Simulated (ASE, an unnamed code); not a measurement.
# How settings change the result for Σ3 (111)[11-2] symmetric tilt boundary in Na2S (72 atoms), part 2 of 3

Aim: see how far forces, energy, pressure and gap of Σ3 (111)[11-2] symmetric tilt boundary in Na2S (72 atoms) move when the settings change, and what each change costs. A setting counts as converged where the r.m.s. difference of forces stays under 1 % of the r.m.s. force.

unnamed code; Kohn-Sham DFT, PBE, PAW (set soft_2), plane waves.

The cell: 24 S and 48 Na. The host structure and its lattice constant were typed by rule, without a check against the phase diagram.

So far. Step 3 (RPW86 exchange with PBE correlation+rVV10): Forces differ from the reference by 8.0 meV/Å r.m.s., 1.4 % of their size; the pressure by -0.56 GPa and the gap by -0.19 eV. Step 4 (Cutoff 200 eV): Forces differ from the reference by 9.6 meV/Å r.m.s., 1.6 % of their size, over a tolerance of 1 %; the energy by +2026 meV/atom, the pressure by -0.48 GPa and the gap by -0.021 eV. The setting is coarser than the default on purpose.

## (5) Γ point alone

Dropping to Γ tests how far the cell itself samples the zone.

File input.yaml:

```yaml
crystal:
  lattice:
    - [8.00983, 0.0, 0.0]
    - [0.0, 9.24896, 0.0]
    - [0.0, 0.0, 22.67522]
  atoms:
    [... the 72 atom lines of step 2 ...]
kpoints:
  mp_grid: { grid: [1, 1, 1] }
hamiltonian:
  xc: pbe
scf:
  occupations: { method: gaussian, width: 0.025 }
output:
  forces: true
  stress: true
  populations: true
  dos:
    method: { smearing: { sigma: 0.1 } }
    de: 0.1
    projected:
      site_lists:
        Na: [Na]
        S: [S]
        lower_grain: [0, 1, 2, 3, 4, 5, 6, 7, 8, 9, 10, 11, 12, 13, 14, 15, 16, 17, 18, 19, 20, 21, 22, 23, 24, 25, 26, 27, 28, 29, 30, 31, 32, 33, 34, 35]
        upper_grain: [36, 37, 38, 39, 40, 41, 42, 43, 44, 45, 46, 47, 48, 49, 50, 51, 52, 53, 54, 55, 56, 57, 58, 59, 60, 61, 62, 63, 64, 65, 66, 67, 68, 69, 70, 71]
  eigenvalues: true
```

Started as:

```bash
dft run input.yaml --threads 4 --pin off --max-ram 8192MiB --backend cpu --events-out ev --progress --plain --runs-dir out
```

Numbers of over 12 decimals in the logs are rounded to 6 here.

What it wrote:

```text
[...]
Crystal: 72 atoms, lattice volume = 1679.839 Å³
Basis set: ecut = 420 eV, 32919 PW (Γ), exchange–correlation on 108×128×320 points (8 copies of the dense FFT grid, shifted against one another)
Bands: 360, of which v1, the nominal top of the filled ones, is band 288 counted from 1 (287 counted from 0)
Symmetry: 1 space group operations
[...]
k-points: 1
[...]
SCF iter   1: F=—  HF=-93068.326165 eV  |F-HF|=—  |Δ(HF+E_count)|=         —  Δρ=1.06e-3  dr2=7.16e-2  ethr=1.77e-3  ⟨swp⟩=6.0  Hψ=1286  notcnv=0  defer=43
[...]
SCF iter   7: F=-93068.283727 eV  HF=-93068.283727 eV  |F-HF|=4.27e-8  |Δ(HF+E_count)|=   1.41e-6  Δρ=2.14e-6  dr2=9.50e-8  ethr=1.74e-11  ⟨swp⟩=14.0  Hψ=2193  notcnv=0
SCF 1 converged in 7 iterations: F = -93068.283727 eV  dr2 = 9.50e-8
[...]
SCF converged after 7 iterations
Free energy (F): -93068.283727 eV
[...]
Internal energy: -93068.283727 eV  (E = F + TS)
E sigma→0 (E₀):  -93068.283727 eV
Fermi energy:    3.300497 eV
[...]
--- Forces (eV/Å), atoms counted from 1 ---
  atom   1  S      2.32180626    -0.02639043     0.73933007
  atom   2  Na    -0.04582222    -0.04418150     0.04711506
  atom   3  Na    -0.04403805     0.07448017    -0.01841924
  atom   4  S     -0.05381120    -0.08944577     0.11008920
  atom   5  Na    -0.04853873     0.04232032    -0.01364731
  atom   6  Na     0.12936541     0.10471341     0.14986556
  atom   7  S      2.15292047    -0.03094633     0.58336285
  atom   8  Na     0.07039251    -0.09256001     0.08263906
  atom   9  Na    -0.12903679    -0.00743228     0.00002694
  atom  10  S     -0.06410637     0.26318270     0.08099361
  atom  11  Na     0.01603114    -0.03605206    -0.06505647
  atom  12  Na     0.10227715    -0.02131283     0.18627354
  atom  13  S      0.18206115    -0.10005252     0.08669967
  atom  14  Na     2.76989955     0.03456489    -1.13879717
[...]
atom  71  Na    -0.16167801    -0.03860700     0.25783960
  atom  72  Na    -0.06227631     0.06502217    -0.02743417
  max |Σ_I F_I| component: 3.95e-4 eV/Å
--- Stress (GPa, compression-positive) ---
        2.001563      -0.026049      -0.036003
       -0.026049       0.774606      -0.011664
       -0.036003      -0.011664       0.836972
  P = ⅓ Tr σ = 1.2044 GPa (12.044 kbar)
--- Band table (eV) ---
[...]
--- Löwdin populations: 72 sites ---
  site symbol       q [e]
     0      S      7.1983
     1     Na      8.3632
     2     Na      8.3495
[...]
71     Na      8.3606
  spilling = 0.003709 (of n_electrons = 576.000000)
```

Run time: 17 s. Hardware: 4 threads of AMD EPYC 7R43, shared host; peak memory 1.9 GiB.

Forces differ from the reference by 6.8 meV/Å r.m.s., 1.2 % of their size, over a tolerance of 1 %; the energy by +19 meV/atom, the pressure by +0.092 GPa and the gap by -0.015 eV. The setting is coarser than the default on purpose.

## (6) Cutoff 250 eV

The basis is cut, and this run measures the price in accuracy. It goes from 420 to 250 eV.

input.yaml, as its differences from that of step 5:

```diff
@@ -8,3 +8,3 @@
 kpoints:
-  mp_grid: { grid: [1, 1, 1] }
+  mp_grid: { grid: [2, 2, 1] }
 hamiltonian:
@@ -16,5 +16,5 @@
   stress: true
-  populations: true
+  populations: intrinsic
   dos:
-    method: { smearing: { sigma: 0.1 } }
+    method: { smearing: { sigma: 0.08 } }
     de: 0.1
@@ -27 +27,3 @@
   eigenvalues: true
+basis:
+  ecutwfc: "250 eV"
```

What it wrote:

```text
[...]
Crystal: 72 atoms, lattice volume = 1679.839 Å³
Basis set: ecut = 250 eV, 14997 PW (Γ), exchange–correlation on 90×96×240 points (8 copies of the dense FFT grid, shifted against one another)
Bands: 360, of which v1, the nominal top of the filled ones, is band 288 counted from 1 (287 counted from 0)
Symmetry: 1 space group operations
[...]
k-points: 4
[...]
SCF iter   1: F=—  HF=-93048.375514 eV  |F-HF|=—  |Δ(HF+E_count)|=         —  Δρ=1.10e-2  dr2=5.39e-1  ethr=1.77e-3  ⟨swp⟩=5.5  Hψ=5527  notcnv=0  defer=170
[...]
SCF iter   8: F=-93047.952031 eV  HF=-93047.952031 eV  |F-HF|=5.29e-8  |Δ(HF+E_count)|=   6.43e-7  Δρ=2.09e-6  dr2=9.72e-8  ethr=1.74e-11  ⟨swp⟩=14.8  Hψ=7741  notcnv=0
SCF 1 converged in 8 iterations: F = -93047.952031 eV  dr2 = 9.72e-8
[...]
SCF converged after 8 iterations
Free energy (F): -93047.952031 eV
[...]
Internal energy: -93047.952031 eV  (E = F + TS)
E sigma→0 (E₀):  -93047.952031 eV
Fermi energy:    3.268058 eV
[...]
--- Forces (eV/Å), atoms counted from 1 ---
  atom   1  S      2.33623278    -0.02962907     0.72702617
  atom   2  Na    -0.04827807    -0.04611423     0.04650028
  atom   3  Na    -0.04663321     0.07783240    -0.00919337
  atom   4  S     -0.05958855    -0.07967552     0.11709686
  atom   5  Na    -0.05064533     0.04275302    -0.02285214
  atom   6  Na     0.12711940     0.10578505     0.15297691
  atom   7  S      2.16534620    -0.02514563     0.57459064
  atom   8  Na     0.06984229    -0.09459424     0.08058703
  atom   9  Na    -0.13306552    -0.00760932     0.00985666
  atom  10  S     -0.06663216     0.25250475     0.08237945
  atom  11  Na     0.01462728    -0.03730893    -0.07470202
  atom  12  Na     0.10028755    -0.02278045     0.19235696
  atom  13  S      0.17732812    -0.09273050     0.09110213
  atom  14  Na     2.77704205     0.03476308    -1.14169635
[...]
atom  71  Na    -0.16074787    -0.03800299     0.26561647
  atom  72  Na    -0.06449378     0.06692562    -0.03905063
  max |Σ_I F_I| component: 1.40e-3 eV/Å
--- Stress (GPa, compression-positive) ---
        2.189140      -0.027811      -0.036329
       -0.027811      -0.271593      -0.011676
       -0.036329      -0.011676       0.873416
  P = ⅓ Tr σ = 0.9303 GPa (9.303 kbar)
--- Band table (eV) ---
[...]
--- intrinsic populations: 72 sites ---
  site symbol       q [e]
     0      S      7.2645
     1     Na      8.3762
     2     Na      8.3614
[...]
71     Na      8.3725
  spilling = 0.000000 (of n_electrons = 576.000000)
```

Elapsed: 39 s, on 4 threads; peak memory 4.5 GiB.

Forces differ from the reference by 2.9 meV/Å r.m.s., 0.50 % of their size, within a tolerance of 1 %; the energy by +301 meV/atom and the pressure by -0.18 GPa. The setting is coarser than the default on purpose.

## (7) Support functions medium

The cell is solved in localised support functions. The level medium gives here a grid of 36×48×96 points and a radius of 4.27 Å.

This step: Kohn-Sham DFT, PBE, PAW (set soft_2), localised support functions (medium) (unnamed code).

input.yaml, the sections that differ from step 6:

```yaml
scf:
  occupations: { method: gaussian, width: 0.025 }
  eigensolver: { kind: { support_functions: { accuracy: medium } } }
  mixing: { beta: 0.2 }
  max_iter: 150
output:
  forces: true
  stress: true
  eigenvalues: true
# crystal, kpoints, hamiltonian: as in step 6
# basis: removed
```

What it wrote:

```text
Warning: scf.eigensolver.kind.support_functions: disabling space-group detection — the functions' gradient is summed over unrotated k-points, so no spatial operation reduces the k-mesh or symmetrises the density; time reversal is kept, so that k and −k are solved as one point where they differ and the mesh holds both, and exact exchange and, on two spinor components, a DFT+U term hold to it where the run has them: [...]
settings of this run that can trade accuracy for cost: scf.eigensolver.kind.support_functions [...]
[...]
Crystal: 72 atoms, lattice volume = 1679.839 Å³
Basis set: ecut = 420 eV, 32919 PW (Γ), exchange–correlation on 108×128×320 points (8 copies of the dense FFT grid, shifted against one another)
Bands: 346, of which v1, the nominal top of the filled ones, is band 288 counted from 1 (287 counted from 0)
Symmetry: 1 space group operations
k-points: 4
[...]
Eigensolver: Support functions (medium, 36×48×96 points, laid for a spacing of at most 0.237286 Å, radius 4.269173 Å, 2 species' potentials softened for the grid, 2 wholly corrected for its errors in the mean over positions, 2 with the egg-box correction, energy correction by stochastic trace)
[...]
SCF iter   1: F=—  HF=-93070.169232 eV  |F-HF|=—  |Δ(HF+E_count)|=         —  Δρ=3.72e-2  dr2=1.85e1  ethr=1.00e-1
[...]
SCF iter  16: F=—  HF=-93069.678669 eV  |F-HF|=—  |Δ(HF+E_count)|=   1.57e-4  Δρ=1.01e-5  dr2=1.46e-6  ethr=7.65e-10  κ⁻¹=2.4e-6(r=7)
SCF iter  17: F=-93069.678809 eV  HF=-93069.678808 eV  |F-HF|=1.75e-7  |Δ(HF+E_count)|=   1.40e-4  Δρ=3.53e-6  dr2=2.55e-7  ethr=2.53e-10
SCF 1 converged in 17 iterations: F = -93069.682655 eV  dr2 = 2.55e-7
[...]
SCF converged after 17 iterations
Stability not checked: this state was not tested for a lower state beside it, because the mixer in use, unlike msr1, does not test its closes by its own steps (another_mixer; see scf.mixing.algorithm and scf.lower_state_search)
Free energy (F): -93069.682655 eV
[...]
Internal energy: -93069.682655 eV  (E = F + TS)
E sigma→0 (E₀):  -93069.682655 eV
Fermi energy:    3.276926 eV
[...]
Σ components = -93069.682655   (vs F -93069.682655, Δ=0.00e0)
--- Forces (eV/Å), atoms counted from 1 ---
  atom   1  S      2.33042062    -0.03085401     0.71900195
  atom   2  Na    -0.04728460    -0.04478644     0.04689744
  atom   3  Na    -0.04462665     0.07525946    -0.00171853
  atom   4  S     -0.05753092    -0.07864284     0.11538578
[...]
atom  72  Na    -0.06219307     0.06502729    -0.03369697
  max |Σ_I F_I| component: 2.84e-2 eV/Å
--- Stress (GPa, compression-positive) ---
        2.359728      -0.026861      -0.035376
       -0.026861      -0.078804      -0.011641
       -0.035376      -0.011641       1.057172
  P = ⅓ Tr σ = 1.1127 GPa (11.127 kbar)
--- Band table (eV) ---
[...]
```

It took 3.5 min on 4 threads; peak memory 2.5 GiB.

The program notes that the band table was not solved further than the SCF left it and it switched symmetry off.

Keys that differ from the reference: support_functions.accuracy = "medium", scf.max_iter = 150 and scf.mixing.beta = 0.2.

Forces differ from the reference by 1.6 meV/Å r.m.s., 0.26 % of their size, well within a tolerance of 1 %; the energy by -0.58 meV/atom. It took 3.5 min and 17 cycles; the reference's time can't be set against it, since the two runs asked for unlike analyses.

## (8) Accuracy high

The program's preset is set to high. The cutoff stays at 420 eV, so this doesn't test the plane-wave basis.

This step: Kohn-Sham DFT, PBE, PAW (set soft_2), plane waves (unnamed code).

input.yaml, the sections that differ from step 7:

```yaml
scf:
  occupations: { method: gaussian, width: 0.025 }
output:
  forces: true
  stress: true
  populations: true
  dos:
    method: { smearing: { sigma: 0.15 } }
    de: 0.1
    projected:
      site_lists:
        Na: [Na]
        S: [S]
        lower_grain: [0, 1, 2, 3, 4, 5, 6, 7, 8, 9, 10, 11, 12, 13, 14, 15, 16, 17, 18, 19, 20, 21, 22, 23, 24, 25, 26, 27, 28, 29, 30, 31, 32, 33, 34, 35]
        upper_grain: [36, 37, 38, 39, 40, 41, 42, 43, 44, 45, 46, 47, 48, 49, 50, 51, 52, 53, 54, 55, 56, 57, 58, 59, 60, 61, 62, 63, 64, 65, 66, 67, 68, 69, 70, 71]
  eigenvalues: true
accuracy: high
# crystal, kpoints, hamiltonian: as in step 7
```

What it wrote:

```text
[...]
Crystal: 72 atoms, lattice volume = 1679.839 Å³
Basis set: ecut = 420 eV, 32919 PW (Γ), exchange–correlation on 128×144×360 points (8 copies of the dense FFT grid, shifted against one another)
Bands: 360, of which v1, the nominal top of the filled ones, is band 288 counted from 1 (287 counted from 0)
Symmetry: 1 space group operations
[...]
k-points: 4
[...]
SCF iter   1: F=—  HF=-93069.691583 eV  |F-HF|=—  |Δ(HF+E_count)|=         —  Δρ=1.01e-3  dr2=7.46e-2  ethr=1.77e-3  ⟨swp⟩=6.2  Hψ=5296  notcnv=0  defer=115
[...]
SCF iter   9: F=—  HF=-93069.640837 eV  |F-HF|=—  |Δ(HF+E_count)|=   1.44e-8  Δρ=2.18e-7  dr2=1.12e-9  ethr=1.49e-12  ⟨swp⟩=2.0  Hψ=2261  notcnv=0
SCF iter  10: F=-93069.640837 eV  HF=-93069.640837 eV  |F-HF|=2.91e-11  |Δ(HF+E_count)|=   1.46e-9  Δρ=8.18e-8  dr2=1.33e-10  ethr=1.00e-12  ⟨swp⟩=3.0  Hψ=3760  notcnv=0
SCF 1 converged in 10 iterations: F = -93069.640837 eV  dr2 = 1.33e-10
[...]
SCF converged after 10 iterations
Free energy (F): -93069.640837 eV
[...]
Internal energy: -93069.640837 eV  (E = F + TS)
E sigma→0 (E₀):  -93069.640837 eV
Fermi energy:    3.277019 eV
[...]
Σ components = -93069.640837   (vs F -93069.640837, Δ=0.00e0)
--- Forces (eV/Å), atoms counted from 1 ---
  atom   1  S      2.33087309    -0.03075759     0.71859120
  atom   2  Na    -0.04775613    -0.04475626     0.04364831
  atom   3  Na    -0.04545778     0.07522510    -0.00338272
  atom   4  S     -0.05773939    -0.07857915     0.11542804
[...]
atom  72  Na    -0.06162228     0.06495544    -0.03683607
  max |Σ_I F_I| component: 6.15e-6 eV/Å
--- Stress (GPa, compression-positive) ---
        2.355713      -0.026846      -0.036136
       -0.026846      -0.081292      -0.011655
       -0.036136      -0.011655       1.063625
  P = ⅓ Tr σ = 1.1127 GPa (11.127 kbar)
--- Band table (eV) ---
[...]
--- Löwdin populations: 72 sites ---
  site symbol       q [e]
     0      S      7.1791
     1     Na      8.3702
     2     Na      8.3571
[...]
71     Na      8.3671
  spilling = 0.003692 (of n_electrons = 576.000000)
```

Wall time 88 s (4 threads); peak memory 6 GiB.

Forces differ from the reference by 0.003 meV/Å r.m.s., 5.0e-4 % of their size.

## (9) All settings compared

Differences are against the plane-wave reference (Kohn-Sham DFT, PBE, PAW (set soft_2), plane waves), whose r.m.s. force component is 0.589 eV/Å. Energies are set beside the reference only for runs with its functional, potentials and electron count. The program adds a Pulay correction for the finite basis to its stress, so pressure follows the cutoff otherwise than in a code without one. Times are for 4 threads of AMD EPYC 7R43, shared host. The reference's time includes the DOS, ELF and grids, which some other runs skip.

| run | Δ force, r.m.s. (meV/Å) | share of r.m.s. force (%) | Δ energy (meV/atom) | Δ pressure (GPa) | Δ gap (eV) | cycles | time | host memory (GiB) |
| --- | --- | --- | --- | --- | --- | --- | --- | --- |
| reference | - | - | - | - | - | 8 | 86 s | 5.9 |
| rPW86 exchange with PBE correlation+rVV10 | 7.98 | 1.36 | - | -0.559 | -0.193 | 8 | 96 s | 6.4 |
| cutoff 200 eV | 9.60 | 1.63 | 2026 | -0.483 | -0.0205 | 9 | 32 s | 3.4 |
| Γ point alone | 6.78 | 1.15 | 18.8 | 0.0917 | -0.0153 | 7 | 17 s | 1.9 |
| cutoff 250 eV | 2.92 | 0.496 | 301 | -0.182 | 2.0e-4 | 8 | 39 s | 4.5 |
| support functions medium | 1.56 | 0.265 | -0.581 | 0 | 0 | 17 | 3.5 min | 2.5 |
| accuracy high | 0.003 | 5.0e-4 | 0 | 0 | 0 | 10 | 88 s | 6.0 |

(Continued in part 3 of 3.)

[Logs are printed without paths, hosts, clocks, repeated set-up lines and the standing remarks that a program may print on its own settings, such as how far it seeks lower states.]

[Hosts, paths, dates, database ids (printed as entryN), source tags and the programs' standing remarks are cut or masked in the printed files.]
